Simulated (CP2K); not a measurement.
# NEXAFS of 4-carboxypyridine from linear-response TDDFT

Where do the core excitations of 4-carboxypyridine lie (C K edge), and which settings decide that?

Program: CP2K 2026.2. Level of theory: linear-response TDDFT with core-valence separation, all-electron GAPW. Results are calculated unless marked as measured.

Report form: the programs' logs are mostly left out.

## (1) Set-up

Bond lengths: O1–C2 1.217 Å, C2–O3 1.344 Å, C2–C4 1.480 Å, C4–C5 1.395 Å, C5–C6 1.382 Å, C6–N7 1.350 Å, N7–C8 1.351 Å, C4–C9 1.395 Å, C8–C9 1.383 Å, O3–H10 0.981 Å, C5–H11 1.085 Å, C6–H12 1.087 Å, C8–H13 1.087 Å, C9–H14 1.084 Å. Angles: O1–C2–O3 121.5°, O1–C2–C4 125.7°, O3–C2–C4 112.8°, C2–O3–H10 103.9°, C2–C4–C5 118.2°, C2–C4–C9 122.0°, C5–C4–C9 119.7°, C4–C5–C6 117.9°, C4–C5–H11 121.5°, C6–C5–H11 120.5°, C5–C6–N7 123.6°, C5–C6–H12 121.1°, N7–C6–H12 115.3°, C6–N7–C8 117.1°.

## (2) Relaxing the start structure

The start structure is a rough guess, built from the bonding pattern.

The input, run.inp:

```
&GLOBAL
  PROJECT mol
  RUN_TYPE GEO_OPT
  PRINT_LEVEL LOW
  PREFERRED_DIAG_LIBRARY SCALAPACK
&END GLOBAL
&MOTION
  &GEO_OPT
    OPTIMIZER BFGS
    MAX_ITER 60
    MAX_FORCE 6.0E-4
    MAX_DR 6.0E-3
    RMS_DR 3.0E-3
  &END GEO_OPT
&END MOTION
&FORCE_EVAL
  &DFT
    BASIS_SET_FILE_NAME BASIS_MOLOPT_UZH
    POTENTIAL_FILE_NAME POTENTIAL_UZH
    CHARGE 0
    &MGRID
      CUTOFF 320
      REL_CUTOFF 40
    &END MGRID
    &SCF
      EPS_SCF 1.0E-6
      MAX_SCF 60
    &END SCF
    &XC
      &XC_FUNCTIONAL PBE
      &END XC_FUNCTIONAL
    &END XC
  &END DFT
  &SUBSYS
    &CELL
      ABC 13 13 13
      PERIODIC XYZ
    &END CELL
    &TOPOLOGY
      &CENTER_COORDINATES
      &END CENTER_COORDINATES
    &END TOPOLOGY
    &COORD
      O     2.603500    0.862100   -0.479500
      C     1.868500   -0.003500   -0.042400
      O     2.358400   -1.134400    0.494500
      C     0.389500    0.043400   -0.030200
      C    -0.239300    1.169500   -0.561500
      C    -1.620800    1.207100   -0.547200
      N    -2.390700    0.216200   -0.048500
      C    -1.754800   -0.861700    0.459300
      C    -0.379200   -0.996500    0.492200
      H     3.330500   -1.029200    0.420500
      H     0.330400    1.995100   -0.975300
      H    -2.163300    2.059100   -0.947600
      H    -2.404100   -1.639500    0.851800
      H     0.071500   -1.887700    0.913800
    &END COORD
    &KIND O
      BASIS_SET TZV2P-MOLOPT-PBE-GTH-q6
      POTENTIAL GTH-PBE-q6
    &END KIND
    &KIND C
      BASIS_SET TZV2P-MOLOPT-PBE-GTH-q4
      POTENTIAL GTH-PBE-q4
    &END KIND
    &KIND N
      BASIS_SET TZV2P-MOLOPT-PBE-GTH-q5
      POTENTIAL GTH-PBE-q5
    &END KIND
    &KIND H
      BASIS_SET TZV2P-MOLOPT-PBE-GTH-q1
      POTENTIAL GTH-PBE-q1
    &END KIND
  &END SUBSYS
&END FORCE_EVAL
```

On the command line:

```console
$ OMP_NUM_THREADS=2 cp2k.psmp -i run.inp -o run.out
```

The job ended after 3.1 min (2 threads of Arm Neoverse V2, shared host; peak memory 1.2 GiB).

The optimisation converged. Bond lengths (Å): O1–C2 1.223, C2–O3 1.376, C2–C4 1.493, C4–C5 1.399, C4–C9 1.401, C5–C6 1.396, C6–N7 1.347, N7–C8 1.345, C8–C9 1.397, O–H 0.979, C–H 1.088 to 1.092.

## (3) C K edge, PBEh(45%), aug-cc-pVDZ

One atom of each bonding pattern is excited: C2 (bonded to C and 2 O), C4 (bonded to 3 C), C5 (bonded to 2 C and H) and C6 (bonded to C, N and H). In this conformer some atoms with the same bonds differ in their surroundings; their lines aren't computed.

The input, run.inp:

```
&GLOBAL
  PROJECT mol
  RUN_TYPE ENERGY
  PRINT_LEVEL LOW
  PREFERRED_DIAG_LIBRARY SCALAPACK
&END GLOBAL
&FORCE_EVAL
  &DFT
    BASIS_SET_FILE_NAME EMSL_BASIS_SETS
    POTENTIAL_FILE_NAME POTENTIAL
    AUTO_BASIS RI_XAS MEDIUM
    CHARGE 0
    &MGRID
      CUTOFF 300
      REL_CUTOFF 50
      NGRIDS 5
    &END MGRID
    &QS
      METHOD GAPW
    &END QS
    &POISSON
      PERIODIC NONE
      PSOLVER WAVELET
    &END POISSON
    &SCF
      SCF_GUESS ATOMIC
      EPS_SCF 1.0E-07
      MAX_SCF 60
    &END SCF
    &XC
      &XC_FUNCTIONAL
        &HYB_GGA_XC_PBEH
          _BETA 0.45
        &END HYB_GGA_XC_PBEH
      &END XC_FUNCTIONAL
      &HF
        FRACTION 0.45
        &MEMORY
          MAX_MEMORY 4800
        &END MEMORY
      &END HF
    &END XC
    &XAS_TDP
      &DONOR_STATES
        DEFINE_EXCITED BY_INDEX
        ATOM_LIST 2 4 5 6
        STATE_TYPES 1s 1s 1s 1s
        N_SEARCH 9
        LOCALIZE
      &END DONOR_STATES
      TAMM_DANCOFF T
      N_EXCITED 30
      GRID C 150 200
      &KERNEL
        RI_REGION 3
        &XC_FUNCTIONAL
          &HYB_GGA_XC_PBEH
            _BETA 0.45
          &END HYB_GGA_XC_PBEH
        &END XC_FUNCTIONAL
        &EXACT_EXCHANGE
          FRACTION 0.45
        &END EXACT_EXCHANGE
      &END KERNEL
    &END XAS_TDP
    &LOCALIZE
    &END LOCALIZE
  &END DFT
  &SUBSYS
    &CELL
      ABC 14 14 14
      PERIODIC NONE
    &END CELL
    &TOPOLOGY
      &CENTER_COORDINATES
      &END CENTER_COORDINATES
    &END TOPOLOGY
    &COORD
      O     2.624926    0.883656   -0.479143
      C     1.892699    0.004555   -0.045803
      O     2.370209   -1.163950    0.500920
      C     0.400542    0.053552   -0.036657
      C    -0.249628    1.173120   -0.567702
      C    -1.644886    1.207382   -0.546990
      N    -2.413524    0.221964   -0.043954
      C    -1.772578   -0.849245    0.457275
      C    -0.382338   -0.984016    0.484986
      H     3.345778   -1.092841    0.449740
      H     0.333954    1.994156   -0.981732
      H    -2.179813    2.068614   -0.953462
      H    -2.407111   -1.643207    0.857958
      H     0.081771   -1.873742    0.904564
    &END COORD
    &KIND O
      BASIS_SET aug-cc-pVDZ
      POTENTIAL ALL
    &END KIND
    &KIND C
      BASIS_SET aug-cc-pVDZ
      POTENTIAL ALL
    &END KIND
    &KIND N
      BASIS_SET aug-cc-pVDZ
      POTENTIAL ALL
    &END KIND
    &KIND H
      BASIS_SET aug-cc-pVDZ
      POTENTIAL ALL
    &END KIND
  &END SUBSYS
&END FORCE_EVAL
```

Wall time 2.3 min (2 threads); peak memory 3.5 GiB.

252 basis functions. The leading line of an atom is its first one with 35 % of the strongest within 2.5 eV of its lowest line over the strength cut. The first lines with a strength over 0.0015, states within 0.01 eV together:

```tsv
atom	energy (eV)	states	strength, one atom
C2 (bonded to C and 2 O)	283.28	1	0.0662
	287.91	1	0.0162
	288.30	1	0.0035
	290.05	1	0.0046
	290.26	1	0.0152
	290.70	1	0.0094
	291.09	1	0.0077
C4 (bonded to 3 C)	281.15	1	0.0391
	285.07	1	0.0180
	285.63	1	0.0034
	286.84	1	0.0028
	287.17	1	0.0016
	287.85	1	0.0056
	287.95	1	0.0094
C5 (bonded to 2 C and H)	280.87	1	0.0471
	282.70	1	0.0059
	284.96	1	0.0093
	285.73	1	0.0024
	286.04	1	0.0027
	286.44	2	0.0040
	287.40	2	0.0102
C6 (bonded to C, N and H)	281.64	1	0.0521
	283.16	1	0.0049
	285.48	1	0.0120
	286.37	1	0.0029
	286.55	1	0.0028
	286.93	1	0.0018
	287.02	1	0.0039
```

On this uncorrected scale the thresholds (GW2X ionisation energy less its shift, from the run below) lie at C2 290.4, C4 287.4, C5 286.8 and C6 287.4 eV; lines above them are discretised continuum.

Broadened with Gaussians of full width 0.5 eV, alike atoms added (oscillator strength per eV; rows of zeros left out):

```tsv
E (eV)	sum	C2	C4	C5
280.25	0.001	0.000	0.000	0.001
280.50	0.020	0.000	0.001	0.019
280.75	0.087	0.000	0.013	0.074
281.00	0.132	0.000	0.057	0.074
281.25	0.102	0.000	0.065	0.019
281.50	0.099	0.000	0.019	0.001
281.75	0.086	0.000	0.001	0.000
282.00	0.023	0.000	0.000	0.000
282.25	0.003	0.000	0.000	0.001
282.50	0.007	0.000	0.000	0.007
282.75	0.018	0.006	0.000	0.011
283.00	0.064	0.053	0.000	0.004
283.25	0.131	0.123	0.000	0.000
283.50	0.074	0.072	0.000	0.000
283.75	0.011	0.011	0.000	0.000
284.50	0.003	0.000	0.001	0.002
284.75	0.021	0.000	0.011	0.010
285.00	0.051	0.000	0.032	0.017
285.25	0.046	0.000	0.025	0.007
285.50	0.036	0.000	0.010	0.004
285.75	0.023	0.000	0.006	0.007
286.00	0.013	0.000	0.002	0.009
286.25	0.018	0.000	0.002	0.010
286.50	0.023	0.000	0.003	0.009
286.75	0.021	0.000	0.006	0.004
287.00	0.024	0.000	0.007	0.005
287.25	0.029	0.000	0.006	0.016
287.50	0.033	0.005	0.007	0.020
287.75	0.059	0.023	0.021	0.009
288.00	0.081	0.030	0.026	0.007
288.25	0.061	0.015	0.014	0.016
288.50	0.050	0.005	0.016	0.022
288.75	0.047	0.001	0.023	0.019
289.00	0.047	0.000	0.024	0.013
289.25	0.059	0.001	0.034	0.012
289.50	0.070	0.002	0.047	0.007
289.75	0.057	0.007	0.028	0.006
290.00	0.055	0.024	0.012	0.006
```

## (4) GW2X correction, C K edge

Changed: GW2X switched on. The orbitals of the earlier run with this functional and basis are copied in, so most of the SCF is skipped.

Changes to run.inp since step 3:

```diff
@@ -25,3 +25,3 @@
     &SCF
-      SCF_GUESS ATOMIC
+      SCF_GUESS RESTART
       EPS_SCF 1.0E-07
@@ -64,2 +64,4 @@
       &END KERNEL
+      &GW2X
+      &END GW2X
     &END XAS_TDP
```

Run time: 55 s. Hardware: 2 threads; peak memory 3.8 GiB.

The closing ENERGY line (-434.346 Ha) differs from the SCF total energy (-436.448 Ha); it is printed after the GW2X step and isn't used here.

Against PBEh(45%) in aug-cc-pVDZ, the leading lines move by +6.60 eV (C2, to 289.88), +5.61 eV (C4, to 286.76), +5.88 eV (C5, to 286.75) and +5.82 eV (C6, to 287.46).

```tsv
atom	GW2X shift (eV)	core ionisation energy (eV)	leading line (eV)	term value (eV)
C2	6.60	297.03	289.88	7.15
C4	5.61	292.97	286.76	6.21
C5	5.87	292.68	286.75	5.93
C6	5.82	293.23	287.46	5.77
```

## (5) Another basis, C K edge

Changed: basis from aug-cc-pVDZ to aug-pc-1.

Changes to run.inp since step 3:

```diff
@@ -94,3 +94,3 @@
     &KIND O
-      BASIS_SET aug-cc-pVDZ
+      BASIS_SET aug-pc-1
       POTENTIAL ALL
@@ -98,3 +98,3 @@
     &KIND C
-      BASIS_SET aug-cc-pVDZ
+      BASIS_SET aug-pc-1
       POTENTIAL ALL
@@ -102,3 +102,3 @@
     &KIND N
-      BASIS_SET aug-cc-pVDZ
+      BASIS_SET aug-pc-1
       POTENTIAL ALL
@@ -106,3 +106,3 @@
     &KIND H
-      BASIS_SET aug-cc-pVDZ
+      BASIS_SET aug-pc-1
       POTENTIAL ALL
```

Run time: 2.1 min. Hardware: 2 threads; peak memory 3.5 GiB.

Against PBEh(45%) in aug-cc-pVDZ, the leading lines move by -0.20 eV (C2, to 283.08), -0.25 eV (C4, to 280.90), -0.20 eV (C5, to 280.67) and -0.26 eV (C6, to 281.38); the strength of C2's goes from 0.0662 to 0.0696.

```tsv
atom	energy (eV)	states	strength, one atom
C2 (bonded to C and 2 O)	283.08	1	0.0696
	287.73	1	0.0168
	288.12	1	0.0035
	289.80	1	0.0037
C4 (bonded to 3 C)	280.90	1	0.0409
	284.85	1	0.0188
	285.36	1	0.0033
	286.55	1	0.0027
C5 (bonded to 2 C and H)	280.67	1	0.0490
	282.51	1	0.0061
	284.71	1	0.0090
	285.48	1	0.0025
C6 (bonded to C, N and H)	281.38	1	0.0548
	282.91	1	0.0050
	285.22	1	0.0122
	286.09	1	0.0029
```

## (6) The C K edge level by level

```tsv
level	exact exchange (%)	C2 (eV)	C4 (eV)	C5 (eV)	C6 (eV)
PBEh(45%)	45	283.28	281.15	280.87	281.64
PBEh(45%) + GW2X	45	289.88	286.76	286.75	287.46
```

Leading lines.

## (7) Summary of results

* C 1s ionisation energy, PBEh(45%) + GW2X: C2 297.03, C4 292.97, C5 292.68 and C6 293.23 eV
* C K edge, leading lines, PBEh(45%) + GW2X: C2 289.88 eV, C4 286.76 eV, C5 286.75 eV and C6 287.46 eV

At PBEh(45%) + GW2X the leading lines run from C5 (bonded to 2 C and H) to C2 (bonded to C and 2 O) over 3.13 eV. Not shown: PBE at the C K edge, which gave a spurious low root or one that runs against the share of exact exchange. Lines are vertical, at one geometry, with no vibrational structure. GW2X ionisation energies and lines can be off by 1 to 2 eV either way, and a good line position may hide errors that cancel. Atoms with the same bonds but other surroundings in this conformer are left out. These values hold no scalar relativity, about 0.1 eV for C 1s. Rydberg lines, and the discretised continuum above threshold, depend on the basis and the box.

[Logs are printed without paths, hosts, clocks, repeated set-up lines and the standing remarks that a program may print on its own settings, such as how far it seeks lower states.]

[Hosts, paths, dates, database ids (printed as entryN), source tags and the programs' standing remarks are cut or masked in the printed files.]
